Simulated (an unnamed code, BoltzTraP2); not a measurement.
# Carriers in RbAgBr2 (invented, started as CuAu-ordered zincblende), part 2 of 3

Wanted: the gap, valleys, effective masses and constant-relaxation-time transport of RbAgBr2 (invented, started as CuAu-ordered zincblende).

unnamed code; DFT PBE, scalar-relativistic, plane waves, PAW.

So far, gap on the ground-state mesh (eV): step 2 (a first look on a coarse mesh) 2.40; step 3 (relaxing cell and atoms) 2.24; step 4 (relaxing cell and atoms, k-mesh 6×6×4, smearing width 0.02 eV) 0.190; step 5 (relaxing cell and atoms, k-mesh 6×6×8, smearing width 0.01 eV) 0.190.

## 6. Tight relaxation

The runs that follow take small differences, which need a base closer to rest than an ordinary relaxation gives.

input.yaml

```yaml
crystal:
  lattice:
    - [5.5650222216, 0.0, 0.0]
    - [0.0, 5.5650222216, 0.0]
    - [0.0, 0.0, 4.5766209777]
  atoms:
    - { symbol: Rb, position: [0.0, 0.0, 0.0] }
    - { symbol: Ag, position: [0.5, 0.5, 0.5] }
    - { symbol: Br, position: [0.0, 0.5, 0.5004490056] }
    - { symbol: Br, position: [0.5, 0.0, 0.4995509944] }
kpoints:
  mp_grid: { grid: [6, 6, 8] }
hamiltonian:
  xc: pbe
scf:
  occupations: { method: gaussian, width: 0.01 }
output:
  forces: true
  stress: true
  eigenvalues: true
  write_density: true
  write_potential: true
  elf: true
  volumetric_format: npy
relax:
  adjacent_minimum: "off"
  f_tol: 0.001
  max_steps: 60
  cell: { stress_tol: 0.01 }
```

Run with:

```console
$ dft run input.yaml --threads 2 --pin off --max-ram 5120MiB --backend cpu --events-out ev --progress --plain --runs-dir out
```

Numbers of over 12 decimals in the logs are rounded to 6 here.

Output:

```text
[...]
Crystal: 4 atoms, lattice volume = 141.736 Å³
Basis set: ecut = 420 eV, 2739 PW (Γ), exchange–correlation on 80×80×64 points (8 copies of the dense FFT grid, shifted against one another)
Bands: 26, of which v1, the nominal top of the filled ones, is band 21 counted from 1 (20 counted from 0)
Symmetry: 8 space group operations
[...]
k-points: 50 of 288 (time reversal used)
[...]
SCF iter   1: F=—  HF=-16428.346329 eV  |F-HF|=—  |Δ(HF+E_count)|=         —  Δρ=1.54e-3  dr2=3.00e-3  ethr=1.77e-3  ⟨swp⟩=7.5  Hψ=6476  notcnv=0
[...]
SCF iter   6: F=-16428.348572 eV  HF=-16428.348571 eV  |F-HF|=2.01e-7  |Δ(HF+E_count)|=   8.88e-7  Δρ=7.52e-6  dr2=8.11e-8  ethr=2.38e-10  ⟨swp⟩=12.7  Hψ=11373  notcnv=0
SCF 1 converged in 6 iterations: F = -16428.348572 eV  dr2 = 8.11e-8
[...]
relax step   1: F+E_penalty+E_count = -16428.34857154 eV  Δ(F+E_penalty+E_count) = +0.000e0 eV  max|allowed force component| = 1.660e-4 eV/Å  Δτ_max = 0.0000 Å  P = +0.015 GPa  Ω = 141.736 Å³  (6 SCF iters, dr2 threshold 1.00e-7 eV, accepted)
Crystal: 4 atoms, lattice volume = 141.795 Å³
Basis set: ecut = 420 eV, 2771 PW (Γ), exchange–correlation on 80×80×64 points (8 copies of the dense FFT grid, shifted against one another)
[...]
SCF iter   5: F=-16428.348570 eV  HF=-16428.348570 eV  |F-HF|=4.00e-11  |Δ(HF+E_count)|=   1.27e-9  Δρ=2.13e-7  dr2=6.31e-11  ethr=1.79e-12  ⟨swp⟩=7.8  Hψ=7241  notcnv=0
SCF 2 converged in 5 iterations: F = -16428.348570 eV  dr2 = 6.31e-11
relax step   2: F+E_penalty+E_count = -16428.34857008 eV  Δ(F+E_penalty+E_count) = +1.452e-6 eV  max|allowed force component| = 1.608e-4 eV/Å  Δτ_max = 0.0001 Å  P = +0.007 GPa  Ω = 141.795 Å³  energy of the carried Pulay correction = -5.555e-6 eV  (5 SCF iters, dr2 threshold 7.51e-10 eV, accepted)
[...]
SCF iter   6: F=-16428.348576 eV  HF=-16428.348576 eV  |F-HF|=0.00e0  |Δ(HF+E_count)|=  7.28e-12  Δρ=8.18e-9  dr2=1.79e-13  ethr=1.00e-12  ⟨swp⟩=5.0  Hψ=5085  notcnv=0
SCF 3 converged in 6 iterations: F = -16428.348576 eV  dr2 = 1.79e-13
relax step   3: F+E_penalty+E_count = -16428.34857617 eV  Δ(F+E_penalty+E_count) = -6.089e-6 eV  max|allowed force component| = 1.608e-4 eV/Å  Δτ_max = 0.0000 Å  P = +0.007 GPa  Ω = 141.795 Å³  stress off target by 7.15e-3 GPa  SCF on the basis re-selected at this cell (its energy is not comparable with the rows above)  (6 SCF iters)
[...]
SCF converged after 6 iterations
Free energy (F): -16428.348576 eV
[...]
Internal energy: -16428.348576 eV  (E = F + TS)
E sigma→0 (E₀):  -16428.348576 eV
Fermi energy:    4.423271 eV
[...]
--- Forces (eV/Å), atoms counted from 1 ---
  atom   1  Rb     0.00000000    -0.00000000    -0.00000000
  atom   2  Ag     0.00000000    -0.00000000    -0.00000000
  atom   3  Br     0.00000000    -0.00000000    -0.00016083
  atom   4  Br     0.00000000    -0.00000000     0.00016083
  max |Σ_I F_I| component: 1.60e-18 eV/Å
--- Stress (GPa, compression-positive) ---
        0.006819      -0.000000      -0.000000
       -0.000000       0.006819       0.000000
       -0.000000       0.000000       0.007155
  P = ⅓ Tr σ = 0.0069 GPa (0.069 kbar)
--- Band table (eV; the first three rows and the last of 50) ---
  k-point 0: bands = [... 17 lower, 1.8601, 2.2667, 2.2667, 2.2686, 4.5187, 7.8843, 8.8406, 9.6657, ... 1 higher]
  k-point 1: bands = [... 17 lower, 1.7056, 2.1679, 2.2537, 2.2537, 4.6563, 8.1151, 8.9767, 9.9666, ... 1 higher]
  k-point 2: bands = [... 17 lower, 1.3849, 1.9426, 2.2245, 2.2245, 4.9832, 8.7073, 9.0633, 10.5735, ... 1 higher]
  k-point 49: bands = [... 17 lower, 2.1509, 2.1509, 2.6560, 4.3278, 6.4428, 9.1867, 9.3283, 9.3283, ... 1 higher]
--- Relaxed structure (2 steps of the walk, 2 accepted, 1 SCFs on fresh bases) ---
[...]
cell:  # Å, volume = 141.7946 Å³
    - [5.565775, 0, 0]
    - [0, 5.565775, 0.0]
    - [0, 0.0, 4.577290]
  atoms:
    - { symbol: Rb, position: [0, 0, 0] }
    - { symbol: Ag, position: [0.5, 0.5, 0.5] }
    - { symbol: Br, position: [0, 0.5, 0.500433] }
    - { symbol: Br, position: [0.5, 0, 0.499567] }
```

Elapsed: 8.5 s, on 2 threads of AMD EPYC 9R45, shared host; peak memory 0.55 GiB; 17 s of CPU time.

Little changed from the start: no atom moved by 0.005 Å and no cell edge by 0.1 %.

This step gave:

- pressure: 0.006931 GPa
- volume per atom: 35.45 Å³
- gap on the ground-state mesh: 0.1909 eV
- direct gap on the ground-state mesh: 2.115 eV

Electrostatic potential energy in the ab plane at fractional z = 0.500, with atoms of Ag and Br within 0.2 Å of it. With pseudopotentials it is smooth inside the atoms' cores, unlike the true potential.

Values in eV, 14 rows by 15 columns, each cell a mean:
```
  8   8   8   8   5 -11 -53 -69 -65 -34   0   7   8   8   8
  8   8   8   8   7   2 -17 -36 -29  -6   5   8   8   8   8
  8   8   9   9   8   7   4   1   2   5   7   8   9   8   8
  6   7   8   8   8   7   5   4   4   6   8   8   8   8   6
-10  -2   5   7   7   3  -4 -10  -8   0   5   7   6   2  -6
-59 -39  -6   5   4  -6 -22 -30 -27 -15   0   5   2 -19 -52
-69 -62 -19   3   2 -13 -30 -38 -35 -23  -4   4  -2 -41 -69
-69 -55 -14   4   3 -10 -27 -35 -33 -20  -2   5   0 -33 -65
-35 -17   1   6   6  -1 -13 -21 -19  -7   3   6   5  -5 -28
  2   5   7   8   8   6   3  -1   1   4   7   8   8   6   3
  8   8   8   9   8   7   5   4   5   6   8   8   9   8   8
  8   8   9   9   8   5  -2 -11  -7   2   7   8   9   8   8
  8   8   8   8   6  -4 -38 -60 -53 -20   3   8   8   8   8
  8   8   8   8   5 -16 -60 -69 -69 -41  -2   7   8   8   8
```
Columns run along a (5.6 Å; values clipped at the 3rd and 97th percentile), rows up along b (5.6 Å). Atoms in or near the plane, at fractional coordinates: Ag at (0.50, 0.50), Br at (0.00, 0.50), Br at (0.50, 0.00).

ELF in the ab plane at fractional z = 0.500, with atoms of Ag and Br within 0.2 Å of it. It is the smooth field of the valence electrons, not physical close to the nuclei.

Values, 14 rows by 15 columns, each cell a mean:
```
0.01 0.01 0.10 0.47 0.79 0.87 0.58 0.09 0.25 0.79 0.85 0.67 0.27 0.03 0.01
0.05 0.03 0.04 0.22 0.59 0.80 0.84 0.75 0.79 0.84 0.73 0.42 0.10 0.03 0.04
0.40 0.25 0.08 0.06 0.22 0.47 0.62 0.67 0.66 0.57 0.36 0.12 0.05 0.14 0.34
0.78 0.69 0.39 0.11 0.07 0.12 0.16 0.17 0.17 0.15 0.10 0.07 0.21 0.55 0.75
0.89 0.86 0.71 0.33 0.11 0.14 0.24 0.31 0.29 0.19 0.11 0.16 0.52 0.80 0.88
0.48 0.75 0.81 0.47 0.15 0.26 0.49 0.61 0.57 0.39 0.17 0.24 0.68 0.83 0.61
0.01 0.35 0.80 0.52 0.17 0.36 0.62 0.80 0.73 0.51 0.23 0.27 0.72 0.69 0.08
0.11 0.52 0.81 0.50 0.16 0.32 0.57 0.72 0.66 0.47 0.21 0.26 0.71 0.76 0.26
0.81 0.86 0.78 0.41 0.13 0.19 0.37 0.48 0.44 0.29 0.14 0.21 0.62 0.84 0.84
0.86 0.80 0.58 0.22 0.09 0.11 0.14 0.17 0.16 0.13 0.09 0.11 0.37 0.71 0.84
0.64 0.49 0.20 0.06 0.10 0.24 0.34 0.38 0.37 0.31 0.18 0.07 0.10 0.33 0.59
0.16 0.09 0.04 0.11 0.40 0.69 0.80 0.82 0.82 0.76 0.58 0.24 0.05 0.05 0.13
0.01 0.01 0.06 0.35 0.72 0.86 0.76 0.41 0.56 0.84 0.82 0.58 0.18 0.02 0.01
0.00 0.01 0.12 0.53 0.81 0.87 0.44 0.01 0.10 0.74 0.87 0.72 0.32 0.04 0.01
```
Columns run along a (5.6 Å), rows up along b (5.6 Å). Atoms in or near the plane, at fractional coordinates: Ag at (0.50, 0.50), Br at (0.00, 0.50), Br at (0.50, 0.00).

Valence density in the ab plane at fractional z = 0.500, with atoms of Ag and Br within 0.2 Å of it. It is the smooth field of the valence electrons, not physical close to the nuclei.

Ten steps, logarithmic in the rise over the least value, from '0' (0 e/Å³) to '9' (18 e/Å³), each cell a mean:
```
000023433421000
000012344320000
000001222110000
110001111100011
332111344210123
443113687521234
233225899732343
343224798631243
432112566311234
221001222100112
100001121100000
000012333210000
000013444321000
000023423431000
```
Columns run along a (5.6 Å), rows up along b (5.6 Å). Atoms in or near the plane, at fractional coordinates: Ag at (0.50, 0.50), Br at (0.00, 0.50), Br at (0.50, 0.00).

## 7. Band mesh and path

A mesh of 10×10×12 points at fixed density shows where the extrema lie and feeds the interpolation.

input.yaml

```yaml
crystal:
  lattice:
    - [5.5657747582, 0.0, 0.0]
    - [0.0, 5.5657747582, 0.0]
    - [0.0, 0.0, 4.5772895974]
  atoms:
    - { symbol: Rb, position: [0.0, 0.0, 0.0] }
    - { symbol: Ag, position: [0.5, 0.5, 0.5] }
    - { symbol: Br, position: [0.0, 0.5, 0.5004329487] }
    - { symbol: Br, position: [0.5, 0.0, 0.4995670513] }
kpoints:
  mp_grid: { grid: [6, 6, 8] }
  band_path:
    path:
      - [[0.0, 0.0, 0.0], [0.0, 0.5, 0.0], [0.5, 0.5, 0.0], [0.0, 0.0, 0.0], [0.0, 0.0, 0.5], [0.0, 0.5, 0.5], [0.5, 0.5, 0.5], [0.0, 0.0, 0.5]]
      - [[0.0, 0.5, 0.0], [0.0, 0.5, 0.5]]
      - [[0.5, 0.5, 0.0], [0.5, 0.5, 0.5]]
    npoints: 8
hamiltonian:
  xc: pbe
scf:
  occupations: { method: gaussian, width: 0.01 }
  n_extra_bands: 10
output:
  eigenvalues: true
  boltztrap: { nscf_kmesh: [10, 10, 12] }
checkpoint:
  read: start.run
  write: ck
  compress: false
  write_wavefunctions: false
  write_every: 100000
```

Output:

```text
Warning: checkpoint.read: basis.xc_grid differs: saved 2, current 1 (points along each axis for each point of the dense box; where the key is left out runs that use forces, runs that use the stress, dielectric runs by a finite field, finite-displacement phonons, runs of phonons.displacement_patterns under a GGA or a meta-GGA, phonons by method: dfpt, dielectric runs by the response, runs on support functions, runs on [...]
[...]
Crystal: 4 atoms, lattice volume = 141.795 Å³
Basis set: ecut = 420 eV, 2771 PW (Γ)
Bands: 31, of which v1, the nominal top of the filled ones, is band 21 counted from 1 (20 counted from 0)
Symmetry: 8 space group operations
[...]
k-points: 50 of 288 (time reversal used)
[...]
SCF iter   3: F=-16428.348671 eV  HF=-16428.348671 eV  |F-HF|=7.79e-10  |Δ(HF+E_count)|=   1.27e-9  Δρ=4.46e-7  dr2=1.23e-10  ethr=1.00e-12  ⟨swp⟩=1.0  Hψ=3955  notcnv=0
SCF 1 converged in 3 iterations: F = -16428.348671 eV  dr2 = 1.23e-10
[...]
NSCF: frozen V_eff on 75 k-points
[...]
SCF converged after 3 iterations
Free energy (F): -16428.348671 eV
[...]
Internal energy: -16428.348671 eV  (E = F + TS)
E sigma→0 (E₀):  -16428.348671 eV
Fermi energy:    4.423300 eV
[...]
--- Band table (eV; the first three rows and the last of 50) ---
  k-point 0: bands = [... 17 lower, 1.8601, 2.2667, 2.2667, 2.2686, 4.5188, 7.8845, 8.8407, 9.6658, ... 6 higher]
  k-point 1: bands = [... 17 lower, 1.7056, 2.1679, 2.2537, 2.2537, 4.6564, 8.1153, 8.9768, 9.9667, ... 6 higher]
  k-point 2: bands = [... 17 lower, 1.3849, 1.9426, 2.2245, 2.2245, 4.9832, 8.7075, 9.0634, 10.5735, ... 6 higher]
  k-point 49: bands = [... 17 lower, 2.1509, 2.1509, 2.6561, 4.3278, 6.4428, 9.1867, 9.3283, 9.3283, ... 6 higher]
```

Run time: 11 s. Hardware: 2 threads; peak memory 0.63 GiB.

Numbers from this step:

```yaml
free_energy: -16428.3487 eV
energy_per_atom: -4107.0872 eV
```

Electronic bands along the path, in eV, zero at the Fermi level of the run; v1 is the highest filled band, c1 the lowest empty one:

```tsv
point	v4	v3	v2	v1	c1	c2	c3	c4
Γ	-2.56	-2.16	-2.16	-2.15	0.10	3.46	4.42	5.24
halfway	-2.48	-2.32	-2.13	-2.07	1.21	4.00	4.66	5.34
X	-2.47	-2.30	-2.10	-1.93	2.77	3.88	5.05	5.86
halfway	-2.22	-2.04	-1.97	-1.00	3.08	4.16	5.41	5.53
M	-2.01	-2.01	-1.86	-0.12	4.11	4.36	4.36	5.39
halfway	-2.33	-2.28	-2.07	-1.34	1.79	4.52	5.03	5.14
Γ	-2.56	-2.16	-2.16	-2.15	0.10	3.46	4.42	5.24
halfway	-3.04	-2.48	-2.20	-2.20	0.56	4.28	4.64	6.15
Z	-3.29	-2.77	-2.23	-2.23	1.11	3.84	5.66	6.36
halfway	-2.81	-2.58	-2.23	-2.11	2.15	3.47	5.74	5.84
R	-2.62	-2.42	-2.22	-2.04	3.12	3.77	5.40	5.57
halfway	-2.39	-2.35	-2.05	-0.93	2.49	4.13	5.09	5.62
A	-2.27	-2.27	-1.77	-0.10	2.02	4.76	4.91	4.91
halfway	-2.47	-2.39	-2.38	-1.29	2.78	2.92	5.36	5.75
Z	-3.29	-2.77	-2.23	-2.23	1.11	3.84	5.66	6.36
jump to X	-2.47	-2.30	-2.10	-1.93	2.77	3.88	5.05	5.86
halfway	-2.71	-2.21	-2.17	-2.16	2.91	4.75	4.79	5.73
R	-2.62	-2.42	-2.22	-2.04	3.12	3.77	5.40	5.57
jump to M	-2.01	-2.01	-1.86	-0.12	4.11	4.36	4.36	5.39
halfway	-2.15	-2.15	-1.81	-0.11	2.89	4.72	4.72	5.42
A	-2.27	-2.27	-1.77	-0.10	2.02	4.76	4.91	4.91
```

The path shows an indirect gap of 0.19 eV (valence top at A, conduction bottom at Γ). The least direct gap is 2.12 eV.

## 8. Effective masses

Central differences along 13 directions give the curvature at each extremum. Two step lengths are used, which the caption names.

input.yaml, the sections that differ from step 7:

```yaml
kpoints:
  mp_grid: { grid: [6, 6, 8] }
output:
  eigenvalues: true
  eigenstates:
    kpoints:
      - [0.0, 0.0, 0.0]
      - [0.007086565, 0.0, 0.0]
      - [0.0, 0.007086565, 0.0]
      - [0.0, 0.0, 0.005827986]
      - [0.005010958, 0.005010958, 0.0]
      - [0.005010958, -0.005010958, 0.0]
      - [0.005010958, 0.0, 0.004121009]
      - [0.005010958, 0.0, -0.004121009]
      [... 98 more points cut here ...]
# crystal, hamiltonian, scf, checkpoint: as in step 7
```

Output:

```text
[...]
Crystal: 4 atoms, lattice volume = 141.795 Å³
Basis set: ecut = 420 eV, 2771 PW (Γ)
Bands: 31, of which v1, the nominal top of the filled ones, is band 21 counted from 1 (20 counted from 0)
Symmetry: 8 space group operations
[...]
k-points: 50 of 288 (time reversal used)
[...]
SCF iter   3: F=-16428.348671 eV  HF=-16428.348671 eV  |F-HF|=7.79e-10  |Δ(HF+E_count)|=   1.27e-9  Δρ=4.46e-7  dr2=1.23e-10  ethr=1.00e-12  ⟨swp⟩=1.0  Hψ=3955  notcnv=0
SCF 1 converged in 3 iterations: F = -16428.348671 eV  dr2 = 1.23e-10
[...]
SCF converged after 3 iterations
Free energy (F): -16428.348671 eV
[...]
Internal energy: -16428.348671 eV  (E = F + TS)
E sigma→0 (E₀):  -16428.348671 eV
Fermi energy:    4.423300 eV
[...]
--- Band table (eV; the first three rows and the last of 50) ---
  k-point 0: bands = [... 17 lower, 1.8601, 2.2667, 2.2667, 2.2686, 4.5188, 7.8845, 8.8407, 9.6658, ... 6 higher]
  k-point 1: bands = [... 17 lower, 1.7056, 2.1679, 2.2537, 2.2537, 4.6564, 8.1153, 8.9768, 9.9667, ... 6 higher]
  k-point 2: bands = [... 17 lower, 1.3849, 1.9426, 2.2245, 2.2245, 4.9832, 8.7075, 9.0634, 10.5735, ... 6 higher]
  k-point 49: bands = [... 17 lower, 2.1509, 2.1509, 2.6561, 4.3278, 6.4428, 9.1867, 9.3283, 9.3283, ... 6 higher]
```

It took 7.3 s on 2 threads; peak memory 0.56 GiB; 14 s of CPU time.

Numbers from this step:

| Property | Result |
| --- | --- |
| gap | 0.1909 eV |
| least direct gap at the extrema | 2.115 eV |

Principal masses from central differences at 0.008 and 0.03 1/Å; none where several bands meet, where no mass tensor could be fitted or where the gap at the point is too small for a parabola. Band extrema:

```tsv
band	point	k1	k2	k3	valleys in the zone	degeneracy	E - E_VBM (eV)	direct gap there (eV)	m1 (m_e)	m2 (m_e)	m3 (m_e)	DOS mass of one valley (m_e)	conductivity mass (m_e)	non-parabolicity (1/eV)
conduction	Γ	0	0	0	1	1	0.1909	2.25	0.227	0.227	0.755	0.338	0.296	-
valence	A	-0.5	-0.5	-0.5	1	1	0	2.115	0.323	0.323	25.4	1.38	0.482	-
```

Cartesian directions of the cell. Directional masses, by row:

```tsv
band	point	branch from the edge	offset from the edge (eV)	m along 100 (m_e)	m along 010 (m_e)	m along 001 (m_e)	m along 110 (m_e)	m along 101 (m_e)	m along 011 (m_e)	m along 111 (m_e)
conduction	Γ	1	0	0.227	0.227	0.757	0.227	0.348	0.348	0.296
valence	A	1	0	0.323	0.323	25.3	0.323	0.639	0.639	0.482
```

Band alignment, in eV, zero at the valence-band maximum:

```tsv
	energy (eV)
conduction Γ	0.19
valence A	0.00
```

The refined gap is 0.191 eV, within a few meV of the value on the ground-state mesh.

(Part 2 of 3 ends here.)

[Launcher and loader lines and one remark on files are left out of these logs.]

[Logs are printed without paths, hosts, clocks, repeated set-up lines and the standing remarks that a program may print on its own settings, such as how far it seeks lower states.]

[Hosts, paths, dates, database ids (printed as entryN), source tags and the programs' standing remarks are cut or masked in the printed files.]
